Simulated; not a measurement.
# SiC/TaN: a contact from a semiconductor to a metal, part 3 of 5

Wanted: barrier heights, local density of states and T(E) for SiC/TaN. The semiconductor is SiC zinc blende(111), undoped, with its far face capped by hydrogen, and the metal is TaN rock salt(111), in direct contact. After relaxation the nearest pair at the metal is Ta–Si at 3.00 Å, at a slant. The common net has a side of 3.097 Å, which strains the semiconductor by +0.0 % and the metal by -0.9 %, against typed lattice constants near PBE's. The first steps treat the bulk crystals alone.

PBE DFT, plane waves, PAW files (the session's first sound run).

So far. Step 4 (Relaxing the interfaces): The largest force component on a free atom ends at 0.020 eV/Å. At one or more of this run's solves the program warned of density in the dipole ramp over its bound, where dipole, forces and levels can be off.

### Step 5. The contact's transmission, atomic planes in the barrier 6, gap between the electrodes 10.06 Å

This step: PBE DFT, plane waves, PAW files; ballistic transmission by layer matching between semi-infinite leads.

System of this step: SiC/TaN. The cell holds 46 atoms: 13 C, 13 Si, 10 Ta, 9 N and 1 H. Cell: a = 3.097 Å, b = 3.097 Å, c = 85.614 Å, α = 90.0°, β = 90.0°, γ = 120.0°. Regions: left electrode, 20 atoms (10 C and 10 Si); barrier, 6 atoms (3 C and 3 Si); right electrode, 19 atoms (10 Ta and 9 N). Vacuum lies along c.

The semiconductor is one lead and the metal the other. The lead's open channels mark its band edges against the Fermi level.

File input.yaml:

```yaml
crystal:
  lattice:
    - [3.097, 0.0, 0.0]
    - [-1.5485, 2.6820806755, 0.0]
    - [0.0, 0.0, 85.614100251]
  atoms:
    - { symbol: C, position: [0.66666667, 0.33333333, 0.1763728166] }
    - { symbol: Si, position: [0.0, 0.0, 0.1837560552] }
    - { symbol: C, position: [0.0, 0.0, 0.2059085172] }
    - { symbol: Si, position: [0.33333333, 0.66666667, 0.2132917558] }
    - { symbol: C, position: [0.33333333, 0.66666667, 0.2354442177] }
    - { symbol: Si, position: [0.66666667, 0.33333333, 0.2428274564] }
    - { symbol: C, position: [0.66666667, 0.33333333, 0.2649799183] }
    - { symbol: Si, position: [0.0, 0.0, 0.272363157] }
    - { symbol: C, position: [0.0, 0.0, 0.2945156189] }
    - { symbol: Si, position: [0.33333333, 0.66666667, 0.3018988576] }
    - { symbol: C, position: [0.33333333, 0.66666667, 0.3240513195] }
    - { symbol: Si, position: [0.66666667, 0.33333333, 0.3314345582] }
    - { symbol: C, position: [0.66666667, 0.33333333, 0.3535870201] }
    - { symbol: Si, position: [0.0, 0.0, 0.3609702587] }
    - { symbol: C, position: [0.0, 0.0, 0.3831227207] }
    - { symbol: Si, position: [0.33333333, 0.66666667, 0.3905059593] }
    - { symbol: C, position: [0.33333333, 0.66666667, 0.4126584213] }
    - { symbol: Si, position: [0.66666667, 0.33333333, 0.4200416599] }
    - { symbol: C, position: [0.66666667, 0.33333333, 0.4421899118] }
    - { symbol: Si, position: [0.0, 0.0, 0.4495720962] }
    - { symbol: C, position: [0.0, 0.0, 0.4717269544] }
    - { symbol: Si, position: [0.33333333, 0.66666667, 0.4791065947] }
    - { symbol: C, position: [0.33333333, 0.66666667, 0.5012731098] }
    - { symbol: Si, position: [0.66666667, 0.33333333, 0.5086162902] }
    - { symbol: C, position: [0.66666667, 0.33333333, 0.5308355589] }
    - { symbol: Si, position: [0.0, 0.0, 0.5389282906] }
    - { symbol: Ta, position: [0.33333333, 0.66666667, 0.5670688547] }
    - { symbol: "N", position: [0.66666667, 0.33333333, 0.5810925538] }
    - { symbol: Ta, position: [0.0, 0.0, 0.5955984231] }
    - { symbol: "N", position: [0.33333333, 0.66666667, 0.6106532426] }
    - { symbol: Ta, position: [0.66666667, 0.33333333, 0.625708062] }
    - { symbol: "N", position: [0.0, 0.0, 0.6407628815] }
    - { symbol: Ta, position: [0.33333333, 0.66666667, 0.6558177009] }
    - { symbol: "N", position: [0.66666667, 0.33333333, 0.6708725204] }
    - { symbol: Ta, position: [0.0, 0.0, 0.6859273398] }
    - { symbol: "N", position: [0.33333333, 0.66666667, 0.7009821593] }
    - { symbol: Ta, position: [0.66666667, 0.33333333, 0.7160369787] }
    - { symbol: "N", position: [0.0, 0.0, 0.7310917982] }
    - { symbol: Ta, position: [0.33333333, 0.66666667, 0.7461466176] }
    - { symbol: "N", position: [0.66666667, 0.33333333, 0.7612014371] }
    - { symbol: Ta, position: [0.0, 0.0, 0.7762562565] }
    - { symbol: "N", position: [0.33333333, 0.66666667, 0.791311076] }
    - { symbol: Ta, position: [0.66666667, 0.33333333, 0.8063658954] }
    - { symbol: "N", position: [0.0, 0.0, 0.8214207148] }
    - { symbol: Ta, position: [0.33333333, 0.66666667, 0.8364755343] }
    - { symbol: H, position: [0.66666667, 0.33333333, 0.1635244657] }
kpoints:
  mp_grid: { grid: [12, 12, 1] }
scf:
  occupations: { method: fermi_dirac, width: 0.1 }
  max_iter: 150
hamiltonian:
  xc: pbe
efield:
  axis: 3
  dipole_correction: true
output:
  transmission:
    kmesh: [18, 18]
    e_range: [-2.5, 2.5]
    de: 0.05
    leads: [[8, 10], [35, 37]]
  dos: { projected: true, e_range: [-6, 5], de: 0.05 }
  write_potential: true
  write_density: true
  volumetric_format: npy
  elf: true
```

The run is started by

```
dft run input.yaml --threads 4 --pin off --max-ram 12288MiB --backend cpu --events-out ev --progress --plain --runs-dir out
```

Numbers of over 12 decimals in the logs are rounded to 6 here.

Output:

```text
[...]
Crystal: 46 atoms, lattice volume = 711.145 Å³
Basis set: ecut = 420 eV, 13823 PW (Γ)
Bands: 186, of which v1, the nominal top of the filled ones, is band 140 counted from 1 (139 counted from 0)
Symmetry: 6 space group operations
[...]
k-points: 19 of 144 (time reversal used)
[...]
SCF iter   1: F=—  HF=-114340.891366 eV  |F-HF|=—  |Δ(HF+E_count)|=         —  Δρ=8.03e-3  dr2=6.38e1  ethr=1.77e-3  p=-0.155 e·Å  D=-3.96e-2 V/Å  ΔV_dip=3.39 eV  dr2_dipole=1.86e1  V_vac-E_F(+/−)=5.79/2.40 eV  ⟨swp⟩=9.3  Hψ=19549  notcnv=0  defer=133
[...]
SCF iter  20: F=-114340.583032 eV  HF=-114340.583032 eV  |F-HF|=4.10e-8  |Δ(HF+E_count)|=   5.21e-8  Δρ=2.21e-6  dr2=7.05e-8  ethr=3.57e-11  p=-0.064 e·Å  D=-1.64e-2 V/Å  ΔV_dip=1.40 eV  dr2_dipole=1.66e-9  V_vac-E_F(+/−)=4.99/3.59 eV  ⟨swp⟩=22.9  Hψ=16064  notcnv=0
the search or the solves at the SCF's close may have found levels that the self-consistency loop had missed (the run counts none). By its estimate they hold under 1e-12 electrons; where the run keeps them, the occupations were computed again with them
SCF 1 converged in 20 iterations: F = -114340.583032 eV  dr2 = 7.05e-8
[...]
transmission: 205 of 2035 steps passed
transmission: 409 of 2035 steps passed
[...]
transmission: 2035 of 2035 steps passed
WARN: The output density's exchange-correlation potential varies sharply where the density is thin. Do not read a vacuum level from v_tot or v_xc, or from such a field of the output density. On a cell that repeats whose density bears no net charge and no dipole along the vacuum's axis use v_es (v_loc + v_h of the components); under efield.dipole_correction with no amplitude use v_es + v_field, which holds any externa [...]
SCF converged after 20 iterations
Free energy (F): -114340.583032 eV
[...]
Internal energy: -114340.262748 eV  (E = F + TS)
E sigma→0 (E₀):  -114340.422890 eV
Entropy (-TS):   -0.320283 eV (-6.963 meV/atom)
Fermi energy:    8.798201 eV
Dipole field:    D = -0.016341 V/Å  (p = -0.064219 e·Å, saw-weighted, corrected)
Work function:   Φ+ = 4.9871 eV   Φ− = 3.5882 eV
[...]
--- Band table (eV; the first three rows and the last of 19) ---
  k-point 0: bands = [... 136 lower, 8.0969, 8.0969, 8.1114, 8.1661, 8.1661, 8.2310, 8.2310, 8.4145, ... 42 higher]
  k-point 1: bands = [... 136 lower, 7.9763, 8.0315, 8.0942, 8.1069, 8.1253, 8.1481, 8.1627, 8.3547, ... 42 higher]
  k-point 2: bands = [... 136 lower, 7.9142, 7.9652, 8.0221, 8.1751, 8.2541, 8.3936, 8.6011, 8.6395, ... 42 higher]
  k-point 18: bands = [... 136 lower, 8.3931, 8.4910, 8.5808, 8.8123, 9.0977, 9.1881, 9.1907, 9.5244, ... 42 higher]
--- Transmission ---
  basis      : 73 plane waves across, 55 finite elements along
  points     : 37, standing for a mesh of 18 x 18
  energies   : 101 from -2.500000 to 2.500000 eV about the Fermi level, 0.050000 eV apart; the leads are filled to 0.000000 eV, and channels, transmission and decay are at 0.000000 eV
  crystal 0  : C1Si1, at the sites [8, 10], period 2.5287 Å, over 31.61 Å; its Hamiltonian steps by up to 3.6 meV
    offset         : up to 0.0000 Å between an atom of the period and one for which it stands
    channels       : 0.000000e0 a spin
    conductance    : none, the energies end too early or step too widely for 300 K: set another output.transmission.e_range or a lower de, or, where they end at an eighth of basis.ecutwfc, a higher one
    slowest decay  : 0.1720 /Å at (0.0000, 0.0000)
  crystal 1  : N1Ta1, at the sites [35, 37], period 2.5778 Å, over 21.91 Å; its Hamiltonian steps by up to 11.8 meV
[...]
channels       : 1.796296e0 a spin
[...]
slowest decay  : 0.0342 /Å at (0.3333, 0.3333)
  junction   : crystal 0 to crystal 1, 31.54 to 58.86 Å
    transmission   : 0.000000e0 a spin
[...]
```

Run time: 6.2 min. Hardware: 4 threads of Arm Neoverse V1, shared host; peak memory 4.4 GiB; 24 min of CPU time.

Reading the cycles: dr2 is the Hartree energy of the density residual (eV), the measure of convergence; HF is the Harris–Foulkes estimate of the energy, which meets the free energy F at convergence.

Numbers from this step:

- free energy: -114340.5830 eV
- Fermi energy: 8.798 eV
- level to which the leads are filled: 0 eV from the Fermi level
- transmission at the Fermi level (a spin, zone mean): 0
- channels of the lower lead: 0
- channels of the upper lead: 1.796
- potential step in the lower lead: 3.6 meV
- potential step in the upper lead: 11.8 meV
- work function, upper face: 4.987 eV
- work function, lower face: 3.588 eV
- dipole moment: -0.06422 e·Å
- dipole field: -0.01634 V/Å

One spin. The transmission, zone mean by energy, zero at the Fermi level:

energy (eV), transmission, zone mean and a bar:
```
   -2.400      0.268 ################
   -2.200      0.368 ######################
   -2.000      0.470 #############################
   -1.850      0.494 ##############################
   -1.800      0.469 ############################
   -1.600      0.395 ########################
   -1.400      0.321 ####################
   -1.200      0.252 ###############
   -1.000      0.191 ############
   -0.800      0.104 ######
   -0.600      0.000 
   -0.400      0.000 
   -0.200      0.000 
    0.000      0.000 
    0.200      0.000 
    0.400      0.000 
    0.600      0.000 
    0.800      0.000 
    1.000      0.001 
    1.200      0.004 
    1.400      0.022 #
    1.600      0.046 ###
    1.800      0.043 ###
    2.000      0.049 ###
    2.200      0.112 #######
    2.400      0.121 #######
```

One spin. Open channels, zone mean against energy, zero at the Fermi level:

```csv
energy (eV),lower lead,upper lead
-2.50,1.67,0.880
-2.35,1.58,0.917
-2.25,1.52,0.938
-2.10,1.50,1.05
-1.95,1.35,1.11
-1.80,1.30,1.11
-1.70,1.13,1.11
-1.55,0.972,1.30
-1.40,0.75,1.39
-1.30,0.620,1.37
-1.15,0.472,1.48
-1.00,0.361,1.56
-0.90,0.287,1.54
-0.75,0.157,1.56
-0.60,0,1.74
-0.45,0,1.76
-0.35,0,1.76
-0.20,0,1.87
-0.05,0,1.78
0.00,0,1.80
0.05,0,1.80
0.20,0,1.78
0.35,0,1.91
0.45,0,1.86
0.60,0,2.01
0.75,0,2.17
0.90,0.0278,2.14
1.00,0.0648,2.21
1.15,0.0648,2.36
1.30,0.120,2.64
1.40,0.139,2.56
1.55,0.176,2.68
1.70,0.213,2.87
1.80,0.213,2.73
1.95,0.306,2.51
2.10,0.343,2.48
2.25,0.343,2.46
2.35,0.398,2.43
2.50,0.472,2.35
```

Projected DOS an atom over height of the atomic layer and energy from the Fermi level. Layers: H C Si C Si C Si C Si C Si C Si C Si C Si C Si C Si C Si C Si C Si Ta N Ta N Ta N Ta N Ta N Ta N Ta N Ta N Ta N Ta; projections on atoms miss part of the total, and the computed bands can run out at the top of the range; a column is the mean of 3 neighbouring layers, the last of those left over.

Ten even steps from '_' (0.00 states/eV) to '@' (1.87 states/eV), each cell a mean:
```
..................==::------::==
....::..::..::....--::--::--::++
____..__..______..--::::::::::==
________________..----++--++::==
__________________----++--++--%%
__________________++--**--**==##
__________________++--**--++--@@
__________________==::==::==::##
__________________--..--::--::++
__________________::..::..::..==
__________________--..::..::..##
__________________::..::..::..%%
__............................**
..::::::..::..::::::..........==
..--::--::--::::::..__..__..__::
..--::--::--::--::::__..__....::
..--::--::--::--::..____________
..--::--::--::--::______________
..::..::::::::::::______________
......::..::..::::______________
::....::..::..::..__............
....................--::::::--..
```
Columns: height of the atomic layer (Å) from 14.9 to 71.6 (not evenly spaced); rows upwards: energy from the Fermi level (eV) from -6 to 5.

Electrostatic potential energy in the ca plane at fractional y = 0.333, with atoms of C and Si and N and Ta and H within 0.2 Å of it. With pseudopotentials it is smooth inside the atoms' cores, unlike the true potential.

Ten even steps from '0' (-54 eV) to '9' (11 eV), each cell a mean:
```
99999766799888999999888888888998754578998888
99998411487325999999996226999998510147999997
99997200376003899999995004899998400037999996
99998512588436999999997336999998520147999998
99999867899989999998888888888999765578998888
89999999999998889987678998767899988899987678
88999999999988789987667898666889999999887667
89999999999998899998778998767899988889987778
```
Columns run along c (16.0 Å, from fractional 0.48 to 0.67 of the cell; values clipped at the 3rd and 97th percentile), rows up along a (3.1 Å). Atoms in or near the plane, at fractional coordinates: Si at (0.51, 0.67), C at (0.53, 0.67), N at (0.58, 0.67), Ta at (0.63, 0.67).

ELF in the ca plane at fractional y = 0.333, with atoms of C and Si and N and Ta and H within 0.2 Å of it. It is the smooth field of the valence electrons, not physical close to the nuclei.

Ten even steps from '0' (0.00 × 1e-1) to '9' (9.96 × 1e-1), each cell a mean:
```
00000000000000000146776788721134531135764456
00000000000000001489998547620001110023321588
00000000000000001699999314520000000012122698
00000000000000001479998557620001110024432588
00000000000000000135665688621235542135774356
00000000000000000000112466423578863345775212
00000000000000000000001244224679973345664101
00000000000000000001112577523468863246775213
```
Columns run along c (16.0 Å, from fractional 0.08 to 0.26 of the cell), rows up along a (3.1 Å). Atoms in or near the plane, at fractional coordinates: C at (0.18, 0.67), Si at (0.24, 0.67), H at (0.16, 0.67).

Valence density in the ca plane at fractional y = 0.333, with atoms of C and Si and N and Ta and H within 0.2 Å of it. It is the smooth field of the valence electrons, not physical close to the nuclei.

Ten even steps from '0' (0.0 e/Å³) to '9' (1.8 e/Å³), each cell a mean:
```
00000000000000000000012354210011110011221112
00000000000000000000256897310000000001111235
00000000000000000000499997310000000001100247
00000000000000000000245786310000000001211235
00000000000000000000011343210011110011221112
00000000000000000000000122111123321112221000
00000000000000000000000111111134421112221000
00000000000000000000000122111123321112221101
```
Columns run along c (16.0 Å, from fractional 0.08 to 0.26 of the cell), rows up along a (3.1 Å). Atoms in or near the plane, at fractional coordinates: C at (0.18, 0.67), Si at (0.24, 0.67), H at (0.16, 0.67).

The semiconductor's channels close between -0.65 and +0.80 eV. In the worse lead the potential repeats within 12 meV, which the program lets pass.

(Part 3 of 5 ends here.)

[Logs are printed without paths, hosts, clocks, repeated set-up lines and the standing remarks that a program may print on its own settings, such as how far it seeks lower states.]

[Hosts, paths, dates, database ids (printed as entryN), source tags and the programs' standing remarks are cut or masked in the printed files.]
